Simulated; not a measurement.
# Rock-salt LiH, size series (216 atoms) under strain

Aim: relax rock-salt LiH, size series (216 atoms), then change its volume and shape to read moduli from the stress.

Method: Kohn-Sham DFT, PBE, PAW (set soft_2), plane waves.

## Step 1: The structure

The cell holds 216 atoms: 108 Li and 108 H. Cell: a = 12.249 Å, b = 12.249 Å, c = 12.249 Å, α = 90.0°, β = 90.0°, γ = 90.0°. It derives from LiH (rock-salt), repeated 3×3×3. Rock-salt LiH (a = 4.083 Å), 3 x 3 x 3 conventional cells; ideal positions.

Limits known from the start: Sampling is at Γ alone.

## Step 2: Single point at the start

A single point comes first, to see the forces before anything moves.

Input file input.yaml:

```yaml
crystal:
  lattice:
    - [12.249, 0.0, 0.0]
    - [0.0, 12.249, 0.0]
    - [0.0, 0.0, 12.249]
  atoms:
    - { symbol: Li, position: [0.0, 0.0, 0.0] }
    - { symbol: H, position: [0.16667, 0.0, 0.0] }
    - { symbol: Li, position: [0.0, 0.16667, 0.16667] }
    - { symbol: H, position: [0.16667, 0.16667, 0.16667] }
    - { symbol: Li, position: [0.16667, 0.0, 0.16667] }
    - { symbol: H, position: [0.0, 0.0, 0.16667] }
    - { symbol: Li, position: [0.16667, 0.16667, 0.0] }
    - { symbol: H, position: [0.0, 0.16667, 0.0] }
    - { symbol: Li, position: [0.0, 0.0, 0.33333] }
    - { symbol: H, position: [0.16667, 0.0, 0.33333] }
    - { symbol: Li, position: [0.0, 0.16667, 0.5] }
    - { symbol: H, position: [0.16667, 0.16667, 0.5] }
    - { symbol: Li, position: [0.16667, 0.0, 0.5] }
    - { symbol: H, position: [0.0, 0.0, 0.5] }
    - { symbol: Li, position: [0.16667, 0.16667, 0.33333] }
    - { symbol: H, position: [0.0, 0.16667, 0.33333] }
    - { symbol: Li, position: [0.0, 0.0, 0.66667] }
    - { symbol: H, position: [0.16667, 0.0, 0.66667] }
    - { symbol: Li, position: [0.0, 0.16667, 0.83333] }
    - { symbol: H, position: [0.16667, 0.16667, 0.83333] }
    - { symbol: Li, position: [0.16667, 0.0, 0.83333] }
    - { symbol: H, position: [0.0, 0.0, 0.83333] }
    - { symbol: Li, position: [0.16667, 0.16667, 0.66667] }
    - { symbol: H, position: [0.0, 0.16667, 0.66667] }
    - { symbol: Li, position: [0.0, 0.33333, 0.0] }
    - { symbol: H, position: [0.16667, 0.33333, 0.0] }
    - { symbol: Li, position: [0.0, 0.5, 0.16667] }
    - { symbol: H, position: [0.16667, 0.5, 0.16667] }
    - { symbol: Li, position: [0.16667, 0.33333, 0.16667] }
    - { symbol: H, position: [0.0, 0.33333, 0.16667] }
    - { symbol: Li, position: [0.16667, 0.5, 0.0] }
    - { symbol: H, position: [0.0, 0.5, 0.0] }
    [... 178 atom lines left out ...]
    - { symbol: Li, position: [0.66667, 0.83333, 0.83333] }
    - { symbol: H, position: [0.83333, 0.83333, 0.83333] }
    - { symbol: Li, position: [0.83333, 0.66667, 0.83333] }
    - { symbol: H, position: [0.66667, 0.66667, 0.83333] }
    - { symbol: Li, position: [0.83333, 0.83333, 0.66667] }
    - { symbol: H, position: [0.66667, 0.83333, 0.66667] }
kpoints:
  mp_grid: { grid: [1, 1, 1] }
hamiltonian:
  xc: pbe
scf:
  occupations: { method: fixed }
output:
  forces: true
```

Run with:

```
$ dft run input.yaml --threads 4 --pin off --max-ram 8192MiB --backend cpu --events-out ev --progress --plain --runs-dir out
```

Numbers of over 12 decimals in the logs are rounded to 6 here.

The program printed:

```text
Warning: the atoms were moved onto the symmetric positions of the space group found under crystal.symmetry.tolerance 1.0e-5 (fractional; no operation is sought that the atoms, as they stand in a round, miss by more than twice it, and no atom is moved by as much as it), and the run uses the moved positions. [...]
[...]
Pseudopotentials: kind: paw
Pseudopotential: Li, paw, valence charge 3, recommended cutoff 420 eV (normal), Li.paw
Pseudopotential: H, paw, valence charge 1, recommended cutoff 420 eV (normal), H.paw
[...]
Crystal: 216 atoms, lattice volume = 1837.815 Å³
Basis set: ecut = 420 eV, 35825 PW (Γ), exchange–correlation on 180×180×180 points (8 copies of the dense FFT grid, shifted against one another)
Bands: 432, of which v1, the nominal top of the filled ones, is band 216 counted from 1 (215 counted from 0)
Symmetry: 5184 space group operations
Space group: Fm-3m (ITA 225), of the structure as read, at distance tolerance 1.2e-4 Å
k-points: 1
[...]
Initial density: superposition of atomic densities (neutral atoms: chi_scale 0, normalization atom), corrected by the library's trained network
Initial wavefunctions: pseudopotential atomic-orbital guess
[...]
SCF iter   1: F=—  HF=-23907.577721 eV  |F-HF|=—  |Δ(HF+E_count)|=         —  Δρ=1.11e-3  dr2=2.20e-2  ethr=1.77e-3  ⟨swp⟩=4.0  Hψ=1355  notcnv=0  defer=184
preconditioner: auto → Resta (q_TF=auto, 2.143 Å⁻¹)  ε∞=2.1  [insulator: Δε(μ)=5.158 eV  Ē_g=12.340 eV  n_scr=304 (ndim 8)  ℏωp=12.7 eV  f_vac=0.000  ε∞_Penn≈2.1]
SCF iter   2: F=—  HF=-23907.572111 eV  |F-HF|=—  |Δ(HF+E_count)|=   5.61e-3  Δρ=5.83e-4  dr2=5.83e-3  ethr=5.10e-6  ⟨swp⟩=3.0  Hψ=459  notcnv=0  defer=216
SCF iter   3: F=—  HF=-23907.576836 eV  |F-HF|=—  |Δ(HF+E_count)|=   4.73e-3  Δρ=7.31e-5  dr2=5.16e-5  ethr=1.35e-6  ⟨swp⟩=10.0  Hψ=731  notcnv=0  defer=62
automatic band count: iteration 3 solves 280 bands in place of 432: the levels show a gap, and the empty bands left out lie too high to hold charge; the band table lists the bands solved (type scf.n_extra_bands for more)
SCF iter   4: F=—  HF=-23907.562047 eV  |F-HF|=—  |Δ(HF+E_count)|=   1.48e-2  Δρ=1.49e-5  dr2=1.89e-6  ethr=1.19e-8  ⟨swp⟩=2.0  Hψ=504  notcnv=0  defer=61
iter 5 did not close the SCF: its close was put off for the readings that it lacked (scf_convergence_deferred on its scf_iter line)
SCF iter   5: F=-23907.562052 eV  HF=-23907.562052 eV  |F-HF|=1.10e-8  |Δ(HF+E_count)|=   5.05e-6  Δρ=2.48e-6  dr2=3.48e-8  ethr=4.38e-10  ⟨swp⟩=2.0  Hψ=331  notcnv=0  defer=62
SCF iter   6: F=-23907.562052 eV  HF=-23907.562052 eV  |F-HF|=8.95e-10  |Δ(HF+E_count)|=   2.81e-8  Δρ=6.92e-7  dr2=7.13e-9  ethr=8.05e-12  ⟨swp⟩=2.0  Hψ=730  notcnv=0
SCF 1 converged in 6 iterations: F = -23907.562052 eV  dr2 = 7.13e-9
[...]
SCF converged after 6 iterations
Free energy (F): -23907.562052 eV
Harris-Foulkes:  -23907.562052 eV  (|F-HF|=8.95e-10)
Internal energy: -23907.562052 eV  (E = F + TS)
E sigma→0 (E₀):  -23907.562052 eV
Fermi energy:    0.476467 eV
--- Per-component energies (eV) ---
[...]
Σ components = -23907.562052   (vs F -23907.562052, Δ=0.00e0)
--- Forces (eV/Å), atoms counted from 1 ---
  atom   1  Li    -0.00000000     0.00000000     0.00000000
  atom   2  H      0.00000000    -0.00000000     0.00000000
  atom   3  Li    -0.00000000    -0.00000000     0.00000000
  atom   4  H      0.00000000    -0.00000000     0.00000000
[...]
atom 216  H      0.00000000     0.00000000    -0.00000000
  max |Σ_I F_I| component: 1.48e-23 eV/Å
```

Run time: 21 s. Hardware: 4 threads of Arm Neoverse N1, shared host; peak memory 1.9 GiB.

Reading the cycles: dr2 is the Hartree energy of the density residual (eV), the measure of convergence; HF is the Harris–Foulkes estimate of the energy, which meets the free energy F at convergence.

The program notes that positions were snapped to a detected symmetry.

## Step 3: Cell and atoms relaxed

Cell and atoms are freed together, to release stress as well as forces.

Input file input.yaml:

```yaml
crystal:
  lattice:
    - [12.249, 0.0, 0.0]
    - [0.0, 12.249, 0.0]
    - [0.0, 0.0, 12.249]
  atoms:
    [... the 216 atom lines of step 2 ...]
kpoints:
  mp_grid: { grid: [1, 1, 1] }
hamiltonian:
  xc: pbe
scf:
  occupations: { method: fixed }
output:
  forces: true
relax:
  f_tol: 0.05
  max_steps: 150
  cell: {}
```

The program printed:

```text
[...]
Crystal: 216 atoms, lattice volume = 1837.815 Å³
Basis set: ecut = 420 eV, 35825 PW (Γ), exchange–correlation on 180×180×180 points (8 copies of the dense FFT grid, shifted against one another)
Bands: 432, of which v1, the nominal top of the filled ones, is band 216 counted from 1 (215 counted from 0)
Symmetry: 5184 space group operations
[...]
k-points: 1
[...]
SCF iter   1: F=—  HF=-23907.577721 eV  |F-HF|=—  |Δ(HF+E_count)|=         —  Δρ=1.11e-3  dr2=2.20e-2  ethr=1.77e-3  ⟨swp⟩=4.0  Hψ=1355  notcnv=0  defer=184
[...]
SCF iter   6: F=-23907.562052 eV  HF=-23907.562052 eV  |F-HF|=8.84e-10  |Δ(HF+E_count)|=   2.81e-8  Δρ=6.93e-7  dr2=7.13e-9  ethr=8.05e-12  ⟨swp⟩=2.0  Hψ=730  notcnv=0
SCF 1 converged in 6 iterations: F = -23907.562052 eV  dr2 = 7.13e-9
[...]
relax step   1: F+E_penalty+E_count = -23907.56205171 eV  Δ(F+E_penalty+E_count) = +0.000e0 eV  max|allowed force component| = 5.682e-25 eV/Å  Δτ_max = 0.0000 Å  P = -1.429 GPa  Ω = 1837.815 Å³  (6 SCF iters, dr2 threshold 1.00e-7 eV, accepted)
[...]
relax step   2: F+E_penalty+E_count = -23907.95085752 eV  Δ(F+E_penalty+E_count) = -3.888e-1 eV  max|allowed force component| = 2.152e-24 eV/Å  Δτ_max = 0.0000 Å  P = +0.389 GPa  Ω = 1743.902 Å³  energy of the carried Pulay correction = +6.397e-2 eV  (5 SCF iters, dr2 threshold 5.10e-6 eV, accepted)
[...]
relax step   3: F+E_penalty+E_count = -23907.95954249 eV  Δ(F+E_penalty+E_count) = -8.685e-3 eV  max|allowed force component| = 7.388e-25 eV/Å  Δτ_max = 0.0000 Å  P = -0.019 GPa  Ω = 1763.180 Å³  energy of the carried Pulay correction = +5.057e-2 eV  (5 SCF iters, dr2 threshold 3.78e-7 eV, accepted)
[...]
relax step   4: F+E_penalty+E_count = -23907.91765052 eV  Δ(F+E_penalty+E_count) = +4.189e-2 eV  max|allowed force component| = 3.147e-25 eV/Å  Δτ_max = 0.0000 Å  P = -0.033 GPa  Ω = 1763.180 Å³  stress off target by 3.34e-2 GPa  SCF on the basis re-selected at this cell (its energy is not comparable with the rows above)  (4 SCF iters)
basis re-selected at this cell: Δ(F+E_penalty+E_count) = +4.189e-2 eV, ΔP = -0.015 GPa vs the last step (what re-selecting the basis moved, of the pressure what is left beyond the Pulay correction that the steps carried, after the strain that the cell walked since its last selection, [...]
SCF converged after 4 iterations
Free energy (F): -23907.917651 eV
[...]
Internal energy: -23907.917651 eV  (E = F + TS)
E sigma→0 (E₀):  -23907.917651 eV
Fermi energy:    0.691501 eV
[...]
Σ components = -23907.917651   (vs F -23907.917651, Δ=0.00e0)
[...]
atom 216  H      0.00000000    -0.00000000     0.00000000
  max |Σ_I F_I| component: 3.93e-25 eV/Å
--- Stress (GPa, compression-positive) ---
       -0.033421      -0.000000      -0.000000
       -0.000000      -0.033421      -0.000000
       -0.000000      -0.000000      -0.033421
  P = ⅓ Tr σ = -0.0334 GPa (-0.334 kbar)
--- Relaxed structure (3 steps of the walk, 3 accepted, 1 SCFs on fresh bases) ---
  F+E_penalty+E_count = -23907.91765052 eV   max|allowed force component| = 3.147e-25 eV/Å   (the final SCF, on the basis selected at the relaxed cell)
  cell:  # Å, volume = 1763.1803 Å³
    - [12.080889, 0, 0]
    - [0, 12.080889, 0]
    - [0, 0, 12.080889]
  atoms:
    - { symbol: Li, position: [0, 0, 0] }
    - { symbol: H, position: [0.166667, 0, 0] }
    - { symbol: Li, position: [0, 0.166667, 0.166667] }
    - { symbol: H, position: [0.166667, 0.166667, 0.166667] }
[...]
- { symbol: H, position: [0.666667, 0.833333, 0.666667] }
```

Elapsed: 73 s, on 4 threads; peak memory 1.9 GiB; 4.5 min of CPU time.

The relaxation converged after 3 steps, with a largest force component of 0 eV/Å.

## Step 4: Single point at the relaxed geometry

One more single point at the end of the walk gives the fuller output and checks the residual forces.

Input file input.yaml:

```yaml
crystal:
  lattice:
    - [12.08089, 0.0, 0.0]
    - [0.0, 12.08089, 0.0]
    - [0.0, 0.0, 12.08089]
  atoms:
    - { symbol: Li, position: [0.0, 1.0, 0.0] }
    - { symbol: H, position: [0.16667, 1.0, 0.0] }
    - { symbol: Li, position: [0.0, 0.16667, 0.16667] }
    - { symbol: H, position: [0.16667, 0.16667, 0.16667] }
    - { symbol: Li, position: [0.16667, 1.0, 0.16667] }
    - { symbol: H, position: [1.0, 1.0, 0.16667] }
    [... 204 atom lines left out ...]
    - { symbol: Li, position: [0.66667, 0.83333, 0.83333] }
    - { symbol: H, position: [0.83333, 0.83333, 0.83333] }
    - { symbol: Li, position: [0.83333, 0.66667, 0.83333] }
    - { symbol: H, position: [0.66667, 0.66667, 0.83333] }
    - { symbol: Li, position: [0.83333, 0.83333, 0.66667] }
    - { symbol: H, position: [0.66667, 0.83333, 0.66667] }
kpoints:
  mp_grid: { grid: [1, 1, 1] }
hamiltonian:
  xc: pbe
scf:
  occupations: { method: fixed }
output:
  forces: true
  stress: true
  populations: intrinsic
  dos:
    method: { smearing: { sigma: 0.1 } }
    de: 0.1
    projected: { site_lists: { H: [H], Li: [Li] } }
  eigenvalues: true
  write_density: true
  write_potential: true
  volumetric_format: npy
  elf: true
```

The program printed:

```text
[...]
Crystal: 216 atoms, lattice volume = 1763.181 Å³
Basis set: ecut = 420 eV, 34457 PW (Γ), exchange–correlation on 162×162×162 points (8 copies of the dense FFT grid, shifted against one another)
Bands: 432, of which v1, the nominal top of the filled ones, is band 216 counted from 1 (215 counted from 0)
Symmetry: 5184 space group operations
[...]
k-points: 1
[...]
SCF iter   1: F=—  HF=-23907.915186 eV  |F-HF|=—  |Δ(HF+E_count)|=         —  Δρ=1.28e-3  dr2=2.78e-2  ethr=1.77e-3  ⟨swp⟩=4.0  Hψ=1386  notcnv=0  defer=213
[...]
SCF iter   6: F=-23907.917650 eV  HF=-23907.917650 eV  |F-HF|=1.93e-10  |Δ(HF+E_count)|=   2.41e-8  Δρ=9.23e-8  dr2=5.42e-11  ethr=2.34e-12  ⟨swp⟩=23.0  Hψ=4958  notcnv=0
SCF 1 converged in 6 iterations: F = -23907.917650 eV  dr2 = 5.42e-11
[...]
SCF converged after 6 iterations
Free energy (F): -23907.917650 eV
[...]
Internal energy: -23907.917650 eV  (E = F + TS)
E sigma→0 (E₀):  -23907.917650 eV
Fermi energy:    0.691502 eV
[...]
atom 215  Li     0.00000000    -0.00000000     0.00000000
  atom 216  H      0.00000000     0.00000000     0.00000000
  max |Σ_I F_I| component: 2.56e-26 eV/Å
--- Stress (GPa, compression-positive) ---
       -0.033425      -0.000000      -0.000000
        0.000000      -0.033425       0.000000
        0.000000       0.000000      -0.033425
  P = ⅓ Tr σ = -0.0334 GPa (-0.334 kbar)
--- Band table (eV) ---
[...]
--- intrinsic populations: 216 sites ---
  site symbol       q [e]
     0     Li      2.3993
     1      H      1.6007
     2     Li      2.3993
[...]
215      H      1.6007
  spilling = -0.000000 (of n_electrons = 432.000000)
```

It took 51 s on 4 threads; peak memory 2.1 GiB.

Numbers from this run:

```
free energy                                      : -23907.9177 eV
free energy per atom                             : -110.6848 eV/atom
SCF cycles                                       : 6
pressure                                         : -0.03342 GPa
r.m.s. force component                           : 0 eV/Å
longest force                                    : 0 eV/Å
Fermi energy                                     : 0.6915 eV
gap (highest filled to lowest empty level) : 2.978 eV
```

Intrinsic-atomic-orbital charges by element:

```csv
element,coordination,atoms,mean charge (e),spread,least,most
H,all,108,-0.601,0,-0.601,-0.601
Li,all,108,0.601,0,0.601,0.601
```

Density of states as counts of states in windows of 1 eV (from the Fermi level), total and the larger projections:

```csv
from (eV),to (eV),total,H s,Li s
-18,-6,0.0,0.0,0.0
-6,-5,2.0,0.6,1.4
-5,-4,35.4,16.3,19.0
-4,-3,16.6,10.7,5.7
-3,-2,107.9,89.1,15.8
-2,-1,21.9,20.6,0.5
-1,0,29.9,28.8,0.5
0,1,2.3,2.1,0.1
1,2,0.0,0.0,0.0
2,3,4.4,0.0,0.0
3,4,18.2,0.0,0.0
4,5,23.0,0.0,0.0
```

With fixed occupations the program's Fermi level is the highest filled level; weight inside the gap is the broadening of levels at its edges.

The stored curve holds about 216 of the 432 electrons; the rest, give or take the few that broadening carries across the Fermi level, lie in deeper levels below its range.

The levels nearest the highest filled one (over half full), pooled over k-points and spins:

```csv
level less the highest filled one (eV),occupation
-0.168,2
-0.168,2
-0.168,2
0,2
0,2
0,2
2.98,0
2.98,0
2.98,0
3.99,0
3.99,0
3.99,0
```

ELF in the ac plane at fractional y = 0.000, with atoms of Li and H within 0.2 Å of it. It is the smooth field of the valence electrons, not physical close to the nuclei.

Ten even steps from '0' (0.0) to '9' (1.0), each cell a mean:
```
63049999810552069999602550189999403
32114555312332125555212332135554112
99720231048999600330069998401320279
99930896069999903993099999606980399
99820462059999701551079999502640289
55312333114555212332125554113332135
31038999610231058998501320169998301
97049999912995079999705992199999407
63049999810562069999602650189999403
33213555212332124554212332125553123
99720231048999610220169998401320279
99930996069999903993099999606990399
99930463059999701551079999503640399
55312323114555212332125554113232135
31038999610230058998500320169998301
97049999912995079999705992199999407
63049999810552069999602550189999403
33214555312332124554212332135554123
99720231048999600330069998401320279
99930896069999803993089999606980399
99820462059999701551079999502640289
55312222114555212222125554112222135
31038999710231059999501320179998301
97049999912995079999705992199999407
```
Columns run along a (12.1 Å), rows up along c (12.1 Å). Atoms in or near the plane, at fractional coordinates: Li at (0.00, 0.00), H at (0.17, 0.00), Li at (0.17, 0.17), H at (0.00, 0.17), Li at (0.00, 0.33), H at (0.17, 0.33), Li at (0.17, 0.50), H at (0.00, 0.50), Li at (0.00, 0.67), H at (0.17, 0.67), Li at (0.17, 0.83), H at (0.00, 0.83), Li at (0.33, 0.00), H at (0.50, 0.00) and more.

Electrostatic potential energy in the ac plane at fractional y = 0.000, with atoms of Li and H within 0.2 Å of it. With pseudopotentials it is smooth inside the atoms' cores, unlike the true potential.

Ten even steps from '0' (-33 eV) to '9' (4 eV), each cell a mean:
```
34899869997336999669996337999689984
88999999999889999999999889999999998
79998556999889997557999889996558999
05996102899218984004898129982016995
68997435899769996336999679985347998
99999889999999999889999999999889999
56899989998557999889997558999899986
01799407995003899119983005997049971
24899769997325999669995237999679984
89999999999989999999999899999999999
89998657999999997557999999997568999
05996102899108984004898019982016995
68997325899669996336999669985237998
99999989999999999999999999999899999
56899989998557999889997558999899986
01799307995003899119983005997039971
24899758997335999669995337998579984
89999999999889999999999889999999999
89998656999889997557999889996568999
15996102899218984004898129982016995
58997435899759996336999579985347998
99999889999999999889999999999889999
56899879998557999889997558999789986
01799317995003899119983005997139971
```
Columns run along a (12.1 Å; values clipped at the 3rd and 97th percentile), rows up along c (12.1 Å). Atoms in or near the plane, at fractional coordinates: Li at (0.00, 0.00), H at (0.17, 0.00), Li at (0.17, 0.17), H at (0.00, 0.17), Li at (0.00, 0.33), H at (0.17, 0.33), Li at (0.17, 0.50), H at (0.00, 0.50), Li at (0.00, 0.67), H at (0.17, 0.67), Li at (0.17, 0.83), H at (0.00, 0.83), Li at (0.33, 0.00), H at (0.50, 0.00) and more.

The highest filled and lowest empty levels differ by 2.98 eV at Γ alone; the mesh holds the band edges only if they fold onto it, so the gap at this level can be narrower or closed, while semilocal functionals tend to narrow gaps against experiment. Mean intrinsic-atomic-orbital charges: H -0.60, Li +0.60 e.

[end of part 1 of 2]

[Logs are printed without paths, hosts, clocks, repeated set-up lines and the standing remarks that a program may print on its own settings, such as how far it seeks lower states.]

[Hosts, paths, dates, database ids (printed as entryN), source tags and the programs' standing remarks are cut or masked in the printed files.]
